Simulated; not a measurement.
# AgBr/CaSe: band offsets and transmission through a thin layer, part 2 of 5

Aim: the band alignment of AgBr/CaSe and what a thin layer of the second crystal passes. The lead is AgBr rock salt(001) and the layer set into it CaSe rock salt(001), on a common net of side 4.214 Å (+2.1 % and +0.0 % against typed lattice constants near PBE's). Layer spacings come from each crystal relaxed along the normal on that net, and the joins take the mean spacing. The first steps treat the bulk crystals alone. PBEsol has lattice constants of its own, so the true strain differs.

PBEsol DFT, plane waves, PAW files (the session's first sound run).

So far. Step 3 (The bulk crystal and its band edges, strain -0.0001 …): The searched edges give 1.93 eV, as on the mesh.

**4. Relaxing along the normal, strain 0.0205, crystal AgBr rock salt(001)**

System of this step: AgBr. The structure is tetragonal, space group I4/mmm (No. 139). The conventional cell has a = 4.214 Å, b = 4.214 Å, c = 5.756 Å, α = 90.00°, β = 90.00°, γ = 90.00°. Br has 6 Ag at 2.88 to 2.98 Å nearest. Ag has 6 Br at 2.88 to 2.98 Å nearest. Farther neighbours and most contacts between anions are not listed.

The crystal is held to the common net and relaxed along the normal.

The input, input.yaml:

```yaml
crystal:
  lattice:
    - [4.214, 0.0, 0.0]
    - [0.0, 4.214, 0.0]
    - [0.0, 0.0, 5.7563528337]
  atoms:
    - { symbol: Br, position: [0.0, 0.0, 0.0] }
    - { symbol: Ag, position: [0.5, 0.5, 0.0] }
    - { symbol: Br, position: [0.5, 0.5, 0.5] }
    - { symbol: Ag, position: [0.0, 0.0, 0.5] }
kpoints:
  mp_grid: { grid: [6, 6, 4] }
scf:
  occupations: { method: fixed }
  max_iter: 120
hamiltonian:
  xc: pbesol
output: {}
relax:
  f_tol: 0.01
  max_steps: 40
  cell: { fix: [a, b, angles] }
```

On the command line:

```sh
dft run input.yaml --threads 8 --pin off --max-ram 20480MiB --backend cpu --events-out ev --progress --plain --runs-dir out
```

Numbers of over 12 decimals in the logs are rounded to 6 here.

Log:

```text
[...]
Crystal: 4 atoms, lattice volume = 102.220 Å³
Basis set: ecut = 420 eV, 1975 PW (Γ), exchange–correlation on 60×60×80 points (8 copies of the dense FFT grid, shifted against one another)
Bands: 32, of which v1, the nominal top of the filled ones, is band 26 counted from 1 (25 counted from 0)
Symmetry: 32 space group operations
[...]
k-points: 30 of 144
[...]
SCF iter   1: F=—  HF=-20518.341165 eV  |F-HF|=—  |Δ(HF+E_count)|=         —  Δρ=5.15e-3  dr2=2.83e-2  ethr=1.77e-3  ⟨swp⟩=5.1  Hψ=3176  notcnv=0  defer=117
[...]
SCF iter   6: F=-20518.334116 eV  HF=-20518.334116 eV  |F-HF|=7.41e-8  |Δ(HF+E_count)|=   2.55e-6  Δρ=8.95e-6  dr2=7.35e-8  ethr=1.92e-10  ⟨swp⟩=3.5  Hψ=4061  notcnv=0
SCF 1 converged in 6 iterations: F = -20518.334116 eV  dr2 = 7.35e-8
[...]
relax step   1: F+E_penalty+E_count = -20518.33411567 eV  Δ(F+E_penalty+E_count) = +0.000e0 eV  max|allowed force component| = 2.298e-29 eV/Å  Δτ_max = 0.0000 Å  P = -4.253 GPa  Ω = 102.220 Å³  fix = [a, b, alpha, beta, gamma]  reactions: a -4.318, b -4.318 GPa  (6 SCF iters, dr2 threshold 1.00e-7 eV, accepted)
Crystal: 4 atoms, lattice volume = 98.514 Å³
Basis set: ecut = 420 eV, 1895 PW (Γ), exchange–correlation on 60×60×80 points (8 copies of the dense FFT grid, shifted against one another)
[...]
SCF iter   5: F=-20518.407502 eV  HF=-20518.407502 eV  |F-HF|=1.33e-7  |Δ(HF+E_count)|=   5.10e-7  Δρ=1.55e-5  dr2=3.05e-7  ethr=7.69e-10  ⟨swp⟩=3.8  Hψ=3832  notcnv=0
SCF 2 converged in 5 iterations: F = -20518.407502 eV  dr2 = 3.05e-7
relax step   2: F+E_penalty+E_count = -20518.40750242 eV  Δ(F+E_penalty+E_count) = -7.339e-2 eV  max|allowed force component| = 3.399e-29 eV/Å  Δτ_max = 0.0000 Å  P = -2.778 GPa  Ω = 98.514 Å³  energy of the carried Pulay correction = +6.208e-4 eV  fix = [a, b, alpha, beta, gamma]  reactions: a -3.199, b -3.199 GPa  (5 SCF iters, dr2 threshold 4.00e-7 eV, accepted)
Crystal: 4 atoms, lattice volume = 95.233 Å³
Basis set: ecut = 420 eV, 1837 PW (Γ), exchange–correlation on 60×60×80 points (8 copies of the dense FFT grid, shifted against one another)
[...]
SCF iter   5: F=-20518.416039 eV  HF=-20518.416039 eV  |F-HF|=8.35e-8  |Δ(HF+E_count)|=   1.13e-6  Δρ=9.58e-6  dr2=9.07e-8  ethr=7.69e-10  ⟨swp⟩=4.9  Hψ=3493  notcnv=0
SCF 3 converged in 5 iterations: F = -20518.416039 eV  dr2 = 9.07e-8
relax step   3: F+E_penalty+E_count = -20518.41603901 eV  Δ(F+E_penalty+E_count) = -8.537e-3 eV  max|allowed force component| = 7.494e-30 eV/Å  Δτ_max = 0.0000 Å  P = -0.825 GPa  Ω = 95.233 Å³  energy of the carried Pulay correction = +1.190e-3 eV  fix = [a, b, alpha, beta, gamma]  reactions: a -1.953, b -1.953 GPa  (5 SCF iters, dr2 threshold 4.00e-7 eV, accepted)
[...]
relax step   4: F+E_penalty+E_count = -20518.42090415 eV  Δ(F+E_penalty+E_count) = -4.865e-3 eV  max|allowed force component| = 1.124e-29 eV/Å  Δτ_max = 0.0000 Å  P = -1.744 GPa  Ω = 96.628 Å³  energy of the carried Pulay correction = +9.455e-4 eV  fix = [a, b, alpha, beta, gamma]  reactions: a -2.515, b -2.515 GPa  (4 SCF iters, dr2 threshold 4.00e-7 eV, accepted)
[...]
relax step   5: F+E_penalty+E_count = -20518.42105574 eV  Δ(F+E_penalty+E_count) = -1.516e-4 eV  max|allowed force component| = 1.394e-29 eV/Å  Δτ_max = 0.0000 Å  P = -1.632 GPa  Ω = 96.445 Å³  energy of the carried Pulay correction = +9.774e-4 eV  fix = [a, b, alpha, beta, gamma]  reactions: a -2.444, b -2.444 GPa  (3 SCF iters, dr2 threshold 1.03e-7 eV, accepted)
[...]
SCF iter   5: F=-20518.419936 eV  HF=-20518.419936 eV  |F-HF|=2.91e-11  |Δ(HF+E_count)|=  6.33e-10  Δρ=1.86e-7  dr2=3.36e-11  ethr=1.00e-12  ⟨swp⟩=3.6  Hψ=4204  notcnv=0
SCF 6 converged in 5 iterations: F = -20518.419936 eV  dr2 = 3.36e-11
relax step   6: F+E_penalty+E_count = -20518.41993600 eV  Δ(F+E_penalty+E_count) = +1.120e-3 eV  max|allowed force component| = 3.656e-29 eV/Å  Δτ_max = 0.0000 Å  P = -1.628 GPa  Ω = 96.445 Å³  fix = [a, b, alpha, beta, gamma]  reactions: a -2.441, b -2.441 GPa  stress off target by 2.56e-3 GPa on what of the cell is left free  SCF on the basis re-selected at this cell (its energy is not comparable with the rows above)  (5 SCF iters)
[...]
SCF converged after 5 iterations
Free energy (F): -20518.419936 eV
[...]
Internal energy: -20518.419936 eV  (E = F + TS)
E sigma→0 (E₀):  -20518.419936 eV
Fermi energy:    8.005352 eV
[...]
--- Stress (GPa, compression-positive) ---
       -2.440626       0.000000       0.000000
        0.000000      -2.440626       0.000000
        0.000000       0.000000      -0.002560
  P = ⅓ Tr σ = -1.6279 GPa (-16.279 kbar)
--- Relaxed structure (5 steps of the walk, 5 accepted, 1 SCFs on fresh bases) ---
[...]
cell:  # Å, volume = 96.4446 Å³
    - [4.214, 0, 0.0]
    - [0, 4.214, 0.0]
    - [0.0, 0.0, 5.431115]
  atoms:
    - { symbol: Br, position: [0, 0, 0.0] }
    - { symbol: Ag, position: [0.5, 0.5, 0.0] }
    - { symbol: Br, position: [0.5, 0.5, 0.500000] }
    - { symbol: Ag, position: [0, 0, 0.500000] }
```

It took 3.3 s on 8 threads of Arm Neoverse V2, shared host; peak memory 0.48 GiB; 21 s of CPU time.

Step by step:

| step | energy less that of the first step (eV) | largest force component (eV/Å) | pressure (GPa) | volume (Å³) |
| --- | --- | --- | --- | --- |
| 1 | 0.0000 | 0.0000 | -4.25 | 102.22 |
| 2 | -0.0734 | 0.0000 | -2.78 | 98.51 |
| 3 | -0.0819 | 0.0000 | -0.83 | 95.23 |
| 4 | -0.0868 | 0.0000 | -1.74 | 96.63 |
| 5 | -0.0869 | 0.0000 | -1.63 | 96.44 |
| 6* | -0.0858 | 0.0000 | -1.63 | 96.44 |

Relaxation steps marked * repeat the geometry before them on a plane-wave basis chosen anew for their cell, so energy and pressure can jump there.

Forces are held to the 32 operations that the run works with; a distortion that breaks them can't arise in this run.

| conventional cell, symmetrised | before | after | change |
| --- | --- | --- | --- |
| a (Å) | 4.214 | 4.214 | +0.0 % |
| b (Å) | 4.214 | 4.214 | +0.0 % |
| c (Å) | 5.756 | 5.431 | -5.7 % |
| volume (Å³/atom) | 25.56 | 24.11 | -5.7 % |

Final coordinates:

```xyz
4
Lattice="4.2140 0.0000 0.0000 0.0000 4.2140 0.0000 0.0000 0.0000 5.4311" Properties=species:S:1:pos:R:3 pbc="T T T"
Br    0.0000    0.0000    0.0000
Ag    2.1070    2.1070    0.0000
Br    2.1070    2.1070    2.7156
Ag    0.0000    0.0000    2.7156
```

This step gave:

| Item | Value |
| --- | --- |
| free energy | -20518.4199 eV |
| Fermi energy | 8.005 eV |
| pressure | -1.628 GPa |

**5. The bulk crystal and its band edges, strain 0.0205, crystal AgBr rock salt(001)**

The band edges of the next crystal.

Edit input.yaml of step 4 so:

```diff
@@ -4,3 +4,3 @@
     - [0.0, 4.214, 0.0]
-    - [0.0, 0.0, 5.7563528337]
+    - [0.0, 0.0, 5.4311148349]
   atoms:
@@ -12,2 +12,3 @@
   mp_grid: { grid: [6, 6, 4] }
+  band_path: { path: [VBM, CBM], npoints: 24 }
 scf:
@@ -17,6 +18,7 @@
   xc: pbesol
-output: {}
-relax:
-  f_tol: 0.01
-  max_steps: 40
-  cell: { fix: [a, b, angles] }
+output:
+  eigenvalues: true
+checkpoint:
+  write: AgBr.run
+  compress: false
+  write_wavefunctions: false
```

Log:

```text
[...]
Crystal: 4 atoms, lattice volume = 96.445 Å³
Basis set: ecut = 420 eV, 1855 PW (Γ)
Bands: 32, of which v1, the nominal top of the filled ones, is band 26 counted from 1 (25 counted from 0)
Symmetry: 32 space group operations
[...]
k-points: 30 of 144
[...]
SCF iter   1: F=—  HF=-20518.426734 eV  |F-HF|=—  |Δ(HF+E_count)|=         —  Δρ=5.48e-3  dr2=2.95e-2  ethr=1.77e-3  ⟨swp⟩=5.2  Hψ=3172  notcnv=0  defer=115
[...]
SCF iter   6: F=-20518.419955 eV  HF=-20518.419955 eV  |F-HF|=7.41e-8  |Δ(HF+E_count)|=   1.83e-6  Δρ=8.23e-6  dr2=5.75e-8  ethr=1.92e-10  ⟨swp⟩=8.1  Hψ=4193  notcnv=0
SCF 1 converged in 6 iterations: F = -20518.419955 eV  dr2 = 5.75e-8
[...]
SCF converged after 6 iterations
Free energy (F): -20518.419955 eV
[...]
Internal energy: -20518.419955 eV  (E = F + TS)
E sigma→0 (E₀):  -20518.419955 eV
Fermi energy:    8.005355 eV
[...]
--- Band table (eV; the first three rows and the last of 30) ---
  k-point 0: bands = [... 22 lower, 5.4845, 5.5886, 5.9779, 5.9779, 8.3285, 9.2514, 14.3599, 17.1127, ... 2 higher]
  k-point 1: bands = [... 22 lower, 5.9658, 5.9796, 6.1465, 6.1465, 9.8246, 10.0940, 14.5697, 16.1755, ... 2 higher]
  k-point 2: bands = [... 22 lower, 6.1521, 6.1521, 6.1528, 6.1528, 11.6542, 11.6542, 14.7948, 14.7948, ... 2 higher]
  k-point 29: bands = [... 22 lower, 5.7524, 5.7524, 6.3390, 6.3390, 12.2724, 12.2724, 15.0067, 15.0067, ... 2 higher]
```

Elapsed: 2.6 s, on 8 threads; peak memory 0.45 GiB.

This step gave:

```
free energy         : -20518.4200 eV
gap on the k-mesh   : 0.3232 eV
gap on path         : 0.3232 eV, by band count; negative where bands overlap
edge places on path : 0, 0.9436 1/A along the path
```

Electronic bands along the path, in eV, zero at the Fermi level (highest filled level under fixed occupations); v1 is the highest filled band, c1 the lowest empty one:

| point | v4 | v3 | v2 | v1 | c1 | c2 | c3 | c4 |
| --- | --- | --- | --- | --- | --- | --- | --- | --- |
| VBM | -0.50 | -0.50 | 0.00 | 0.00 | 3.34 | 3.34 | 6.01 | 6.01 |
| halfway | -1.48 | -1.39 | -1.09 | -0.91 | 2.55 | 3.03 | 5.79 | 6.63 |
| CBM | -2.52 | -2.42 | -2.03 | -2.03 | 0.32 | 1.25 | 6.35 | 9.11 |

The searched edges give 0.323 eV, as on the mesh.

**6. T(E) of the stack, stack AgBr 6 / CaSe 1, barrier thickness 2.82 Å**

This step: PBEsol DFT, plane waves, PAW files; ballistic transmission by layer matching, the first crystal as both leads.

System of this step: AgBr (6) / CaSe (1). The cell holds 14 atoms: 6 Br, 6 Ag, 1 Se and 1 Ca. Cell: a = 4.214 Å, b = 4.214 Å, c = 19.444 Å, α = 83.8°, β = 83.8°, γ = 90.0°. Regions: 0: AgBr, 12 atoms (6 Br and 6 Ag); 1: CaSe, 2 atoms (1 Se and 1 Ca). The structure's axis is c.

The layer is set into the first crystal, whose middle serves as both leads. T(E) is solved over a window about the lead's gap, at the wavevectors (0, 0) and (0, 0.5).

The input, input.yaml:

```yaml
crystal:
  lattice:
    - [4.214, 0.0, 0.0]
    - [0.0, 4.214, 0.0]
    - [2.107, 2.107, 19.213902763]
  atoms:
    - { symbol: Br, position: [0.0, 0.0, 0.0] }
    - { symbol: Ag, position: [0.5, 0.5, 0.0] }
    - { symbol: Br, position: [0.4293335287, 0.4293335287, 0.1413329427] }
    - { symbol: Ag, position: [-0.0706664713, -0.0706664713, 0.1413329427] }
    - { symbol: Br, position: [-0.1413329427, -0.1413329427, 0.2826658853] }
    - { symbol: Ag, position: [0.3586670573, 0.3586670573, 0.2826658853] }
    - { symbol: Br, position: [0.288000586, 0.288000586, 0.423998828] }
    - { symbol: Ag, position: [-0.211999414, -0.211999414, 0.423998828] }
    - { symbol: Br, position: [-0.2826658853, -0.2826658853, 0.5653317706] }
    - { symbol: Ag, position: [0.2173341147, 0.2173341147, 0.5653317706] }
    - { symbol: Br, position: [0.1466676434, 0.1466676434, 0.7066647133] }
    - { symbol: Ag, position: [-0.3533323566, -0.3533323566, 0.7066647133] }
    - { symbol: Se, position: [-0.4266661783, -0.4266661783, 0.8533323566] }
    - { symbol: Ca, position: [0.0733338217, 0.0733338217, 0.8533323566] }
kpoints:
  mp_grid: { grid: [6, 6, 1] }
scf:
  occupations: { method: fermi_dirac, width: 0.02585 }
  max_iter: 120
hamiltonian:
  xc: pbesol
output:
  eigenvalues: true
  transmission:
    leads: [[4, 6]]
    kpoints: [[0.0, 0.0], [0.0, 0.5]]
    e_range: [-1.66, 2.14]
    de: 0.05
  write_potential: true
  write_density: true
  volumetric_format: npy
```

Log:

```text
Warning: crystal.symmetry: narrowed to the stabiliser of the k-point mesh — unitary ops 16 → 4; excluded 12 operations that carry a point of the 6×6×1 mesh (shift [0, 0, 0]) off the mesh (the run samples exactly the mesh kpoints.mp_grid names, as under crystal.symmetry.detect: false, and its converged state has the mesh's symmetry, not the crystal's; ε∞, the Born charges and the force constants of a linear response (`dielectric:` by the response, `phonons.method: dfpt`) are averaged over those of the crystal's operations that the state keeps within a tolerance, where `mesh_tensors`, `unaveraged_element` or `gamma_mean_max_change_ev_ang2` stands beside them; [rest of the remark cut]
[...]
Crystal: 14 atoms, lattice volume = 341.197 Å³
Basis set: ecut = 420 eV, 6605 PW (Γ)
Bands: 110, of which v1, the nominal top of the filled ones, is band 91 counted from 1 (90 counted from 0)
Symmetry: 4 space group operations
k-points: 13 of 36
[...]
SCF iter   1: F=—  HF=-68777.368702 eV  |F-HF|=—  |Δ(HF+E_count)|=         —  Δρ=5.39e-3  dr2=1.05e-1  ethr=1.77e-3  ⟨swp⟩=7.3  Hψ=5997  notcnv=0  defer=26
[...]
SCF iter   8: F=-68777.339308 eV  HF=-68777.339308 eV  |F-HF|=3.81e-9  |Δ(HF+E_count)|=   3.18e-8  Δρ=1.60e-6  dr2=9.87e-9  ethr=5.49e-11  ⟨swp⟩=9.5  Hψ=4732  notcnv=0
SCF 1 converged in 8 iterations: F = -68777.339308 eV  dr2 = 9.87e-9
[...]
transmission: 15 of 64 steps passed
transmission: 26 of 64 steps passed
[...]
transmission: 64 of 64 steps passed
SCF converged after 8 iterations
Free energy (F): -68777.339308 eV
[...]
Internal energy: -68777.339220 eV  (E = F + TS)
E sigma→0 (E₀):  -68777.339264 eV
Entropy (-TS):   -0.000088 eV (-0.006 meV/atom)
Fermi energy:    8.226841 eV
[...]
--- Band table (eV; the first three rows and the last of 13) ---
  k-point 0: bands = [... 87 lower, 5.9984, 6.3543, 7.5470, 7.5470, 8.3662, 9.3999, 9.6550, 10.2298, ... 15 higher]
  k-point 1: bands = [... 87 lower, 6.7705, 6.9743, 7.0998, 7.3719, 9.2122, 9.9074, 10.0857, 10.3965, ... 15 higher]
  k-point 2: bands = [... 87 lower, 7.1293, 7.2355, 7.3620, 7.7926, 10.6927, 10.8265, 11.0033, 11.1175, ... 15 higher]
  k-point 12: bands = [... 87 lower, 6.1143, 6.5143, 6.5144, 6.6140, 9.3245, 9.6254, 9.9987, 10.7483, ... 15 higher]
--- Transmission ---
  basis      : 149 plane waves across, 32 finite elements along
  points     : 2, as listed
  energies   : 77 from -1.660000 to 2.140000 eV about the Fermi level, 0.050000 eV apart; the leads are filled to 0.000000 eV, and channels, transmission and decay are at -0.010000 eV
  crystal 0  : Br1Ag1, at the sites [4, 6], period 2.7156 Å, over 16.29 Å; its Hamiltonian steps by up to 3.6 meV
    offset         : up to 0.0000 Å between an atom of the period and one for which it stands
    channels       : 5.000000e-1 a spin
    conductance    : none, the energies end too early or step too widely for 300 K: set another output.transmission.e_range or a lower de, or, where they end at an eighth of basis.ecutwfc, a higher one
    slowest decay  : 0.1629 /Å at (0.0000, 0.5000)
  junction   : crystal 0 to crystal 0, 7.49 to 23.99 Å
    transmission   : 7.808675e-2 a spin
[...]
```

Wall time 12 s (8 threads); peak memory 1.7 GiB.

This step gave:

```yaml
free_energy: -68777.3393 eV
fermi_energy: 8.227 eV
potential_step_in_the_lower_lead: 3.6 meV
slowest_decay_in_the_lead_at_its_filling_level: 0.1629 Å⁻¹
```

One spin. The transmission, mean over the listed wavevectors by energy, zero at the Fermi level:

| energy (eV) | transmission, mean over the listed wavevectors |
| --- | --- |
| -1.66 | 0.468 |
| -1.56 | 0.461 |
| -1.46 | 0.453 |
| -1.36 | 0.445 |
| -1.26 | 0.435 |
| -1.16 | 0.423 |
| -1.06 | 0.707 |
| -0.96 | 0.534 |
| -0.86 | 0.370 |
| -0.76 | 0.341 |
| -0.61 | 0.275 |
| -0.51 | 0.201 |
| -0.41 | 0.0721 |
| -0.31 | 0 |
| -0.21 | 0 |
| -0.11 | 0 |
| -0.01 | 0.0781 |
| 0.09 | 0.209 |
| 0.19 | 0.293 |
| 0.29 | 0.353 |
| 0.39 | 0.396 |
| 0.49 | 0.430 |
| 0.59 | 0.457 |
| 0.69 | 0.478 |
| 0.79 | 0.495 |
| 0.89 | 0.496 |
| 0.99 | 0.505 |
| 1.09 | 0.511 |
| 1.24 | 0.516 |
| 1.34 | 0.518 |
| 1.44 | 0.519 |
| 1.54 | 0.520 |
| 1.64 | 0.520 |
| 1.74 | 0.519 |
| 1.84 | 0.518 |
| 1.94 | 0.516 |
| 2.04 | 0.513 |
| 2.14 | 0.510 |

Lower lead, k parallel (0, 0); values up to 1.5 1/Å, a degenerate pair printed once or twice; energies at which all values exceed this have no row. Table of Im kz of the slowest decaying states by energy, zero at the Fermi level:

| energy (eV) | decay 1 (Å⁻¹) | decay 2 (Å⁻¹) | decay 3 (Å⁻¹) | decay 4 (Å⁻¹) |
| --- | --- | --- | --- | --- |
| -1.610 | 0.229 | 0.390 | 0.393 | 1.21 |
| -1.410 | 0.216 | 0.428 | 0.437 | 1.26 |
| -1.210 | 0.202 | 0.453 | 0.475 | 1.29 |
| -1.010 | 0.187 | 0.472 | 0.505 | 1.33 |
| -0.810 | 0.169 | 0.485 | 0.531 | 1.36 |
| -0.610 | 0.148 | 0.495 | 0.552 | 1.39 |
| -0.410 | 0.121 | 0.501 | 0.571 | 1.42 |
| -0.210 | 0.0816 | 0.405 | 0.586 | 0.603 |
| -0.010 | 0.336 | 0.599 | 0.671 | 1.48 |
| 0.190 | 0.282 | 0.610 | 0.717 | - |
| 0.390 | 0.230 | 0.620 | 0.753 | 1.50 |
| 0.590 | 0.173 | 0.628 | 0.783 | 1.49 |
| 0.790 | 0.0916 | 0.634 | 0.808 | 1.49 |
| 0.990 | 0.639 | 0.829 | 1.48 | - |
| 1.190 | 0.643 | 0.848 | 1.47 | - |
| 1.390 | 0.646 | 0.865 | 1.46 | - |
| 1.590 | 0.647 | 0.880 | 1.46 | - |
| 1.790 | 0.648 | 0.893 | 1.45 | - |
| 1.990 | 0.648 | 0.904 | 1.44 | - |

Lower lead, k parallel (0, 0). The Re kz of states that move upwards by energy, zero at the Fermi level:

| energy (eV) | channel 1 (Å⁻¹) | channel 2 (Å⁻¹) |
| --- | --- | --- |
| -0.210 | - | - |
| -0.010 | 0.0427 | - |
| 0.190 | 0.105 | - |
| 0.390 | 0.144 | - |
| 0.590 | 0.176 | - |
| 0.790 | 0.205 | - |
| 0.990 | -1.05 | 0.232 |
| 1.190 | -0.978 | 0.258 |
| 1.390 | -0.930 | 0.283 |
| 1.590 | -0.890 | 0.307 |
| 1.790 | -0.855 | 0.331 |
| 1.990 | -0.823 | 0.354 |

Lower lead, k parallel (0, 0.5); values up to 1.5 1/Å, a degenerate pair printed once or twice; energies at which all values exceed this have no row. The Im kz of the slowest decaying states by energy, zero at the Fermi level:

| energy (eV) | decay 1 (Å⁻¹) | decay 2 (Å⁻¹) | decay 3 (Å⁻¹) | decay 4 (Å⁻¹) |
| --- | --- | --- | --- | --- |
| -1.5100 | 0.479 | 0.550 | 1.44 | 1.44 |
| -1.2600 | 0.33 | 0.576 | 1.45 | 1.46 |
| -1.0100 | 0.597 | 1.42 | 1.48 | - |
| -0.7600 | 0.238 | 0.615 | 1.39 | 1.50 |
| -0.5100 | 0.372 | 0.630 | 1.35 | - |
| -0.2600 | 0.0939 | 0.0939 | 0.437 | 0.644 |
| -0.0100 | 0.163 | 0.477 | 0.658 | 1.27 |
| 0.2400 | 0.206 | 0.505 | 0.673 | 1.23 |
| 0.4900 | 0.236 | 0.524 | 0.524 | 0.690 |
| 0.7400 | 0.259 | 0.537 | 0.713 | 1.13 |
| 0.9900 | 0.274 | 0.546 | 0.744 | 1.07 |
| 1.2400 | 0.283 | 0.551 | 0.551 | 0.787 |
| 1.4900 | 0.285 | 0.553 | 0.845 | 0.900 |
| 1.7400 | 0.280 | 0.553 | 0.799 | 0.913 |
| 1.9900 | 0.266 | 0.266 | 0.550 | 0.550 |

At the listed wavevectors the lead's channels close after -0.41 eV and open again at -0.01 eV (grid energies). At +0.19 eV, 0.2 eV over the upper of these grid energies, the mean transmission is 0.29, and at -0.61 eV it is 0.27. In the worse lead the potential repeats within 3.6 meV, which the program lets pass.

[end of part 2 of 5]

[Logs are printed without paths, hosts, clocks, repeated set-up lines and the standing remarks that a program may print on its own settings, such as how far it seeks lower states.]

[Hosts, paths, dates, database ids (printed as entryN), source tags and the programs' standing remarks are cut or masked in the printed files.]
